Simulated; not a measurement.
# KF(001) slab, 2 layers: from the cell to its phonons

Task: relax KF(001) slab, 2 layers, then find its harmonic phonons.

Main program and level: unnamed code; DFT LDA, scalar-relativistic, plane waves, PAW.

**1. Starting point**

The cell holds 4 atoms: 2 F and 2 K. Cell: a = 3.783 Å, b = 3.783 Å, c = 15.675 Å, α = 90.0°, β = 90.0°, γ = 90.0°. Vacuum lies along c.

**2. Relaxation**

The cell and atoms are relaxed, since residual forces and stress would shift the frequencies.

The program solves this slab on a cell height of its own, 29.1 Å, in place of the one typed.

The input, input.yaml:

```yaml
crystal:
  lattice:
    - [2.675, 2.675, 0.0]
    - [-2.675, 2.675, 0.0]
    - [0.0, 0.0, 15.675]
  atoms:
    - { symbol: F, position: [0.5, 0.5, 0.414673] }
    - { symbol: F, position: [0.0, 0.0, 0.585327] }
    - { symbol: K, position: [0.0, 0.0, 0.414673] }
    - { symbol: K, position: [0.5, 0.5, 0.585327] }
  periodic: [true, true, false]
kpoints:
  mp_grid: { grid: [6, 6, 1] }
hamiltonian:
  xc: lda
scf:
  occupations: { method: gaussian, width: 0.02 }
output:
  forces: true
  stress: true
  eigenvalues: true
relax:
  adjacent_minimum: "off"
  f_tol: 0.005
  max_steps: 80
  cell: { stress_2d_tol: 0.02 }
```

Launch:

```
> dft run input.yaml --threads 8 --pin off --max-ram 14336MiB --backend cpu --events-out ev --progress --plain --runs-dir out
```

Numbers of over 12 decimals in the logs are rounded to 6 here.

The log of the run:

```text
Warning: crystal.periodic: the lattice vector that does not repeat stood 0.000° off the slab's normal, 15.675 Å along it as the deck builds it. The run solves the slab on a vector along the normal, 29.150 Å long, with every atom where it was (on the deck's vector they left 13.00 Å outside them, and the widest stretch free of ions among them is 2.68 Å). A fractional position that the run reports is one of the run's ce [...]
crystal.periodic: the lattice vector that does not repeat stood 0.000° off the slab's normal, 15.675 Å along it as the deck builds it. The run solves the slab on a vector along the normal, 29.150 Å long, with every atom where it was (on the deck's vector they left 13.00 Å outside them, and the widest stretch free of ions among them is 2.68 Å). A fractional position that the run reports is one of the run's cell, which [...]
Engine: dft, aarch64-unknown-linux-gnu
Pseudopotentials: kind: paw
Pseudopotential: F, paw, valence charge 7, recommended cutoff 420 eV (normal), F.paw
Pseudopotential: K, paw, valence charge 9, recommended cutoff 420 eV (normal), K.paw
Functional definition: SPW92
  exchange = slater_x
  correlation = pw_c
Crystal: 4 atoms, lattice volume = 417.173 Å³
Basis set: ecut = 420 eV, 8089 PW (Γ)
Bands: 20, of which v1, the nominal top of the filled ones, is band 16 counted from 1 (15 counted from 0)
Symmetry: 16 space group operations
Space group: P4/nmm (ITA 129), of the structure as read, at distance tolerance 7.5e-5 Å
k-points: 10 of 36
Non-local potential: F, projectors of the file, l = 0: 2, l = 1: 2, l = 2: 1
Non-local potential: K, projectors of the file, l = 0: 3, l = 1: 2, l = 2: 2
PAW form: soft (Blöchl's): semilocal exchange-correlation on the pseudo side does not see the compensation charge
PAW frozen core: F, regenerated for the run's functional, and the local potential with it (the file was generated under x = pbe(κ = 0.804, μ = 0.219515), c = pbe(β = 0.066725))
PAW frozen core: K, regenerated for the run's functional, and the local potential with it (the file was generated under x = pbe(κ = 0.804, μ = 0.219515), c = pbe(β = 0.066725))
PAW one-centre angular grid: F, 110 points (default); XC on 64 Gauss nodes
PAW one-centre angular grid: K, 110 points (default); XC on 64 Gauss nodes
Initial density: superposition of atomic densities (neutral atoms: chi_scale 0, normalization atom), corrected by the library's trained network
Initial wavefunctions: pseudopotential atomic-orbital guess
Functional: x = slater, c = lda
SCF iter   1: F=—  HF=-4584.966719 eV  |F-HF|=—  |Δ(HF+E_count)|=         —  Δρ=6.21e-3  dr2=1.20e-1  ethr=1.77e-3  ⟨swp⟩=10.3  Hψ=1386  notcnv=0
preconditioner: auto → Resta (q_TF=auto, 1.778 Å⁻¹)  ε∞=1.4  [insulator: Δε(μ)=5.039 eV  Ē_g=14.397 eV  σ=0.020 eV  W_gap=1.00  n_scr=36 (ndim 8)  ℏωp=9.6 eV  f_vac=0.791  D(μ)=0.00/eV (n_scr^D=0)  ε∞_Penn≈1.4  vacuum switching on, ρ_ref=1.5e-2 e/Å³]
SCF iter   2: F=—  HF=-4584.942855 eV  |F-HF|=—  |Δ(HF+E_count)|=   2.39e-2  Δρ=3.80e-3  dr2=3.05e-2  ethr=3.76e-4  ⟨swp⟩=2.6  Hψ=469  notcnv=0
SCF iter   3: F=—  HF=-4584.934503 eV  |F-HF|=—  |Δ(HF+E_count)|=   8.35e-3  Δρ=9.14e-4  dr2=1.75e-3  ethr=9.53e-5  ⟨swp⟩=2.0  Hψ=380  notcnv=0
SCF iter   4: F=—  HF=-4584.934004 eV  |F-HF|=—  |Δ(HF+E_count)|=   4.99e-4  Δρ=2.18e-4  dr2=8.61e-5  ethr=5.48e-6  ⟨swp⟩=3.6  Hψ=451  notcnv=0
SCF iter   5: F=—  HF=-4584.933723 eV  |F-HF|=—  |Δ(HF+E_count)|=   2.81e-4  Δρ=1.43e-5  dr2=6.51e-7  ethr=2.69e-7  ⟨swp⟩=2.4  Hψ=384  notcnv=0
SCF iter   6: F=-4584.933724 eV  HF=-4584.933724 eV  |F-HF|=3.30e-8  |Δ(HF+E_count)|=   4.69e-7  Δρ=5.31e-6  dr2=9.23e-8  ethr=3.13e-10  ⟨swp⟩=11.3  Hψ=1185  notcnv=0
SCF 1 converged in 6 iterations: F = -4584.933724 eV  dr2 = 9.23e-8
  greatest PAW one-centre occupation: 0.985 electrons in one spin orbital (limit 2), on the K atom at site 3 (counted from 0), in its partial waves of l = 0
relax step   1: F+E_penalty+E_count = -4584.93372354 eV  Δ(F+E_penalty+E_count) = +0.000e0 eV  max|allowed force component| = 2.595e-1 eV/Å  Δτ_max = 0.0000 Å  P = -3.061 N/m  Ω = 417.173 Å³  fix = [c, alpha, beta]  reactions: c +0.000 N/m  (6 SCF iters, dr2 threshold 1.00e-7 eV, accepted)
Crystal: 4 atoms, lattice volume = 389.307 Å³
Basis set: ecut = 420 eV, 7601 PW (Γ)
Initial density: handed on by an earlier stage of this run
Initial wavefunctions: those handed on with the density
iter 1 solved again at ethr=9.03e-4 eV; its pass at ethr=3.10e-3 eV (dr2=2.89e-1 eV) is discarded
SCF iter   1: F=—  HF=-4585.213456 eV  |F-HF|=—  |Δ(HF+E_count)|=         —  Δρ=5.58e-3  dr2=2.87e-1  ethr=9.03e-4  ⟨swp⟩=1.6  Hψ=1355  notcnv=0
preconditioner: auto → Resta (q_TF=auto, 1.799 Å⁻¹)  ε∞=1.4  [insulator: Δε(μ)=6.087 eV  Ē_g=15.151 eV  σ=0.020 eV  W_gap=1.00  n_scr=36 (ndim 8)  ℏωp=10.0 eV  f_vac=0.793  D(μ)=0.00/eV (n_scr^D=0)  ε∞_Penn≈1.4  vacuum switching on, ρ_ref=1.7e-2 e/Å³]
SCF iter   2: F=—  HF=-4585.111917 eV  |F-HF|=—  |Δ(HF+E_count)|=   1.02e-1  Δρ=3.26e-3  dr2=3.30e-2  ethr=8.96e-4  ⟨swp⟩=3.0  Hψ=425  notcnv=0
SCF iter   3: F=—  HF=-4585.101961 eV  |F-HF|=—  |Δ(HF+E_count)|=   9.96e-3  Δρ=1.57e-3  dr2=9.00e-3  ethr=1.03e-4  ⟨swp⟩=3.3  Hψ=453  notcnv=0
SCF iter   4: F=—  HF=-4585.099566 eV  |F-HF|=—  |Δ(HF+E_count)|=   2.40e-3  Δρ=4.40e-4  dr2=3.95e-4  ethr=2.81e-5  ⟨swp⟩=3.3  Hψ=417  notcnv=0
SCF iter   5: F=—  HF=-4585.099254 eV  |F-HF|=—  |Δ(HF+E_count)|=   3.12e-4  Δρ=1.08e-4  dr2=2.35e-5  ethr=1.24e-6  ⟨swp⟩=3.0  Hψ=350  notcnv=0
iter 6 did not close the SCF: its close was put off until two iterations running show no level that it waits for move by more than its bar (scf_convergence_deferred on its scf_iter line)
SCF iter   6: F=-4585.099257 eV  HF=-4585.099257 eV  |F-HF|=1.14e-7  |Δ(HF+E_count)|=   3.43e-6  Δρ=1.29e-5  dr2=2.51e-7  ethr=1.25e-9  ⟨swp⟩=9.2  Hψ=1348  notcnv=0
SCF iter   7: F=-4585.099257 eV  HF=-4585.099257 eV  |F-HF|=9.42e-10  |Δ(HF+E_count)|=   1.52e-7  Δρ=1.80e-6  dr2=5.68e-9  ethr=7.83e-10  ⟨swp⟩=2.4  Hψ=710  notcnv=0
SCF 2 converged in 7 iterations: F = -4585.099257 eV  dr2 = 5.68e-9
relax step   2: F+E_penalty+E_count = -4585.09925724 eV  Δ(F+E_penalty+E_count) = -1.655e-1 eV  max|allowed force component| = 2.307e-1 eV/Å  Δτ_max = 0.1737 Å  P = -0.960 N/m  Ω = 389.307 Å³  energy of the carried Pulay correction = +1.489e-2 eV  fix = [c, alpha, beta]  reactions: c +0.000 N/m  (7 SCF iters, dr2 threshold 4.00e-7 eV, accepted)
Crystal: 4 atoms, lattice volume = 378.930 Å³
Basis set: ecut = 420 eV, 7377 PW (Γ)
iter 1 solved again at ethr=1.63e-4 eV; its pass at ethr=3.10e-3 eV (dr2=5.22e-2 eV) is discarded
[...]
iter 6 did not close the SCF: its close was put off until two iterations running show no level that it waits for move by more than its bar (scf_convergence_deferred on its scf_iter line)
SCF iter   6: F=-4585.136075 eV  HF=-4585.136075 eV  |F-HF|=3.21e-8  |Δ(HF+E_count)|=   1.33e-6  Δρ=7.41e-6  dr2=1.26e-7  ethr=1.25e-9  ⟨swp⟩=8.2  Hψ=1280  notcnv=0
SCF iter   7: F=-4585.136075 eV  HF=-4585.136075 eV  |F-HF|=6.37e-11  |Δ(HF+E_count)|=   5.63e-8  Δρ=1.15e-6  dr2=3.09e-9  ethr=3.93e-10  ⟨swp⟩=2.2  Hψ=663  notcnv=0
SCF 3 converged in 7 iterations: F = -4585.136075 eV  dr2 = 3.09e-9
relax step   3: F+E_penalty+E_count = -4585.13607489 eV  Δ(F+E_penalty+E_count) = -3.682e-2 eV  max|allowed force component| = 6.300e-2 eV/Å  Δτ_max = 0.0836 Å  P = -0.205 N/m  Ω = 378.930 Å³  energy of the carried Pulay correction = +2.070e-2 eV  fix = [c, alpha, beta]  reactions: c +0.000 N/m  (7 SCF iters, dr2 threshold 4.00e-7 eV, accepted)
[...]
relax step   4: F+E_penalty+E_count = -4585.13943166 eV  Δ(F+E_penalty+E_count) = -3.357e-3 eV  max|allowed force component| = 3.002e-2 eV/Å  Δτ_max = 0.0271 Å  P = +0.018 N/m  Ω = 375.864 Å³  energy of the carried Pulay correction = +2.245e-2 eV  fix = [c, alpha, beta]  reactions: c +0.000 N/m  (7 SCF iters, dr2 threshold 2.48e-7 eV, accepted)
[...]
relax step   5: F+E_penalty+E_count = -4585.13949518 eV  Δ(F+E_penalty+E_count) = -6.353e-5 eV  max|allowed force component| = 1.343e-3 eV/Å  Δτ_max = 0.0080 Å  P = +0.001 N/m  Ω = 376.261 Å³  energy of the carried Pulay correction = +2.222e-2 eV  fix = [c, alpha, beta]  reactions: c +0.000 N/m  (6 SCF iters, dr2 threshold 5.63e-8 eV, accepted)
[...]
relax step   6: F+E_penalty+E_count = -4585.12803561 eV  Δ(F+E_penalty+E_count) = +1.146e-2 eV  max|allowed force component| = 1.575e-3 eV/Å  Δτ_max = 0.0000 Å  P = -0.211 N/m  Ω = 376.261 Å³  fix = [c, alpha, beta]  reactions: c +0.000 N/m  stress off target by 2.11e-1 N/m on what of the cell is left free  SCF on the basis re-selected at this cell (its energy is not comparable with the rows above)  (7 SCF iters)
[...]
relax step   7: F+E_penalty+E_count = -4585.12957824 eV  Δ(F+E_penalty+E_count) = -1.543e-3 eV  max|allowed force component| = 1.044e-3 eV/Å  Δτ_max = 0.0015 Å  P = -0.020 N/m  Ω = 374.368 Å³  energy of the carried Pulay correction = +1.078e-3 eV  fix = [c, alpha, beta]  reactions: c +0.000 N/m  (6 SCF iters, dr2 threshold 6.94e-8 eV, accepted)
[...]
relax step   8: F+E_penalty+E_count = -4585.12861663 eV  Δ(F+E_penalty+E_count) = +9.616e-4 eV  max|allowed force component| = 8.987e-4 eV/Å  Δτ_max = 0.0000 Å  P = -0.032 N/m  Ω = 374.368 Å³  fix = [c, alpha, beta]  reactions: c +0.000 N/m  stress off target by 3.22e-2 N/m on what of the cell is left free  SCF on the basis re-selected at this cell (its energy is not comparable with the rows above)  (6 SCF iters)
[...]
relax step   9: F+E_penalty+E_count = -4585.12878683 eV  Δ(F+E_penalty+E_count) = -1.702e-4 eV  max|allowed force component| = 7.628e-5 eV/Å  Δτ_max = 0.0002 Å  P = -0.003 N/m  Ω = 374.090 Å³  energy of the carried Pulay correction = +1.595e-4 eV  fix = [c, alpha, beta]  reactions: c +0.000 N/m  (5 SCF iters, dr2 threshold 1.61e-9 eV, accepted)
iter 1 solved again at ethr=2.16e-7 eV; its pass at ethr=3.10e-3 eV (dr2=6.92e-5 eV) is discarded
SCF iter   1: F=—  HF=-4585.128622 eV  |F-HF|=—  |Δ(HF+E_count)|=         —  Δρ=4.25e-6  dr2=1.08e-8  ethr=2.16e-7  ⟨swp⟩=4.7  Hψ=2070  notcnv=0
eigensolver tolerance schedule: the retry pair's looser diagonalisation over-reported the residual by 6395.66 of it (diagonalisation noise at 0.81 of the residual, at the tolerance the schedule requests for it); recorded, not acted on — ethr = c·dr2/N_el stays at c = 1.0e-1
SCF iter   2: F=—  HF=-4585.128587 eV  |F-HF|=—  |Δ(HF+E_count)|=   3.54e-5  Δρ=1.85e-6  dr2=5.32e-9  ethr=3.38e-11  ⟨swp⟩=4.1  Hψ=608  notcnv=0
SCF iter   3: F=—  HF=-4585.128587 eV  |F-HF|=—  |Δ(HF+E_count)|=  5.47e-10  Δρ=1.07e-6  dr2=7.43e-10  ethr=1.66e-11  ⟨swp⟩=2.0  Hψ=340  notcnv=0
SCF iter   4: F=—  HF=-4585.128587 eV  |F-HF|=—  |Δ(HF+E_count)|=  1.91e-11  Δρ=1.02e-7  dr2=2.25e-11  ethr=2.32e-12  ⟨swp⟩=2.2  Hψ=348  notcnv=0
SCF iter   5: F=-4585.128587 eV  HF=-4585.128587 eV  |F-HF|=4.00e-11  |Δ(HF+E_count)|=  1.82e-12  Δρ=3.30e-8  dr2=2.21e-12  ethr=1.00e-12  ⟨swp⟩=8.2  Hψ=1143  notcnv=0
SCF 10 converged in 5 iterations: F = -4585.128587 eV  dr2 = 2.21e-12
relax step  10: F+E_penalty+E_count = -4585.12858670 eV  Δ(F+E_penalty+E_count) = +2.001e-4 eV  max|allowed force component| = 8.102e-5 eV/Å  Δτ_max = 0.0000 Å  P = -0.004 N/m  Ω = 374.090 Å³  fix = [c, alpha, beta]  reactions: c +0.000 N/m  stress off target by 4.22e-3 N/m on what of the cell is left free  SCF on the basis re-selected at this cell (its energy is not comparable with the rows above)  (5 SCF iters)
basis re-selected at this cell: Δ(F+E_penalty+E_count) = +2.001e-4 eV, ΔP = -0.001 N/m vs the last step (what re-selecting the basis moved, of the pressure what is left beyond the Pulay correction that the steps carried, after the strain that the cell walked since its last selection, with what the two solves' SCF thresholds leave and, on support functions, any second-order correction that the steps lacked; it is no m [...]
SCF converged after 5 iterations
Free energy (F): -4585.128587 eV
Harris-Foulkes:  -4585.128587 eV  (|F-HF|=4.00e-11)
Internal energy: -4585.128587 eV  (E = F + TS)
E sigma→0 (E₀):  -4585.128587 eV
Fermi energy:    -3.599473 eV
--- Per-component energies (eV) ---
  E_band       = -494.816353
  E_kinetic    = 921.538860
  E_local      = -43638.684972  (includes V_loc(G=0)·N_el)
  E_nonlocal   = 182.322873
  E_hartree    = 21383.458692
  E_xc         = -424.269449
  E_vxc        = -532.048156  (∫ρ·V_xc dr)
  E_paw        = -1860.237347  (= ΣΔE_a)
  E_vpaw       = -194.866307  (= ΣTr[D̂ρ^β])
  E_aug_tail   = 0.004028  (compensation charges beyond the density's cutoff)
  E_ewald      = 18849.997225
  E_core_change = 0.741503  (= ΣΔE_core)
  E_smearing   = -0.000000  (= −TS)
  E_closure    = -0.000000  (closes the sum)
  Σ components = -4585.128587   (vs F -4585.128587, Δ=0.00e0)
--- Forces (eV/Å), atoms counted from 1 ---
  atom   1  F      0.00000000     0.00000000    -0.00000401
  atom   2  F      0.00000000     0.00000000     0.00000401
  atom   3  K     -0.00000000     0.00000000    -0.00008102
  atom   4  K     -0.00000000     0.00000000     0.00008102
  max |Σ_I F_I| component: 2.57e-21 eV/Å
--- 2D stress c σ (N/m, compression-positive) ---
       -0.004220       0.000000       0.000000
       -0.000000      -0.004220       0.000000
        0.000000       0.000000       0.000000
  P = ½ c Tr σ = -0.0042 N/m
--- Band table (eV; the first three rows and the last of 10) ---
  k-point 0: bands = [... 12 lower, -6.3684, -6.3684, -6.3386, -6.3386, -0.8604 (-0.8606°), -0.4943 (-0.4961°), 0.3603, 0.4780]
  k-point 1: bands = [... 12 lower, -6.5652, -6.5276, -6.4891, -6.4681, -0.4859 (-0.4862°), -0.1837 (-0.1854°), 0.7035, 0.8000]
  k-point 2: bands = [... 12 lower, -6.7269, -6.7199, -6.7063, -6.6534, 0.5164 (0.5160°), 0.7135 (0.7124°), 1.6974, 1.7519]
  k-point 9: bands = [... 12 lower, -6.4630, -6.4630, -6.3691, -6.3691, 2.2030, 2.2030, 3.7923, 3.7923]
  ° read free of the cell's end (the report's vacuum.weakly_bound_levels)
--- Relaxed structure (7 steps of the walk, 7 accepted, 3 SCFs on fresh bases) ---
  F+E_penalty+E_count = -4585.12858670 eV   max|allowed force component| = 8.102e-5 eV/Å   (the final SCF, on the basis selected at the relaxed cell)
  cell:  # Å, volume = 374.0895 Å³
    - [2.533107, 2.533107, 0.0]
    - [-2.533107, 2.533107, 0.0]
    - [0.0, 0.0, 29.150003]
  atoms:
    - { symbol: F, position: [0.5, 0.5, 0.226284] }
    - { symbol: F, position: [0, 0, 0.311452] }
    - { symbol: K, position: [0, 0, 0.224217] }
    - { symbol: K, position: [0.5, 0.5, 0.313519] }
```

Elapsed: 12 s, on 8 threads of Arm Neoverse V1, shared host; peak memory 0.76 GiB; 68 s of CPU time.

Step by step:

```
step  energy less that of the first step (eV)  largest force component (eV/Å)  volume (Å³)
   1                                   0.0000                          0.2595       417.17
   2                                  -0.1655                          0.2307       389.31
   3                                  -0.2024                          0.0630       378.93
   4                                  -0.2057                          0.0300       375.86
   5                                  -0.2058                          0.0013       376.26
  6*                                  -0.1943                          0.0016       376.26
   7                                  -0.1959                          0.0010       374.37
  8*                                  -0.1949                          0.0009       374.37
   9                                  -0.1951                          0.0001       374.09
 10*                                  -0.1949                          0.0001       374.09
```

Relaxation steps marked * repeat the geometry before them on a plane-wave basis chosen anew for their cell, so energy and pressure can jump there.

The run keeps the 16 symmetry operations that it works with, so distortions that break them were not tested.

```
cell as run  before  after  change
      a (Å)   3.783  3.582  -5.3 %
      b (Å)   3.783  3.582  -5.3 %
```

The atoms that moved most (Å, along periodic axes as changes of fractional coordinates times the final cell, across vacuum about the mean position):

```
atom     dx     dy      dz  length
  F1  0.000  0.000   0.096   0.096
  F2  0.000  0.000  -0.096   0.096
  K4  0.000  0.000  -0.036   0.036
  K3  0.000  0.000   0.036   0.036
```

The relaxed structure:

```cif
data_structure
_symmetry_space_group_name_H-M 'P 1'
_symmetry_Int_Tables_number 1
_cell_length_a 3.5824
_cell_length_b 3.5824
_cell_length_c 29.1500
_cell_angle_alpha 90.000
_cell_angle_beta 90.000
_cell_angle_gamma 90.000
_cell_volume 374.09
loop_
_atom_site_label
_atom_site_type_symbol
_atom_site_fract_x
_atom_site_fract_y
_atom_site_fract_z
_atom_site_occupancy
F1 F 0.50000 0.50000 0.22628 1
F2 F 0.00000 0.00000 0.31145 1
K3 K 0.00000 0.00000 0.22422 1
K4 K 0.50000 0.50000 0.31352 1
```

This step gave:

| Property | Result |
| --- | --- |
| gap on the k-mesh | 5.478 eV |
| direct gap on mesh | 5.478 eV |
| area per atom | 3.208 Å² |

The relaxation ends with a largest force component of 8.1e-5 eV/Å.

(Continued in part 2 of 3.)

[Logs are printed without paths, hosts, clocks, repeated set-up lines and the standing remarks that a program may print on its own settings, such as how far it seeks lower states.]

[Hosts, paths, dates, database ids (printed as entryN), source tags and the programs' standing remarks are cut or masked in the printed files.]
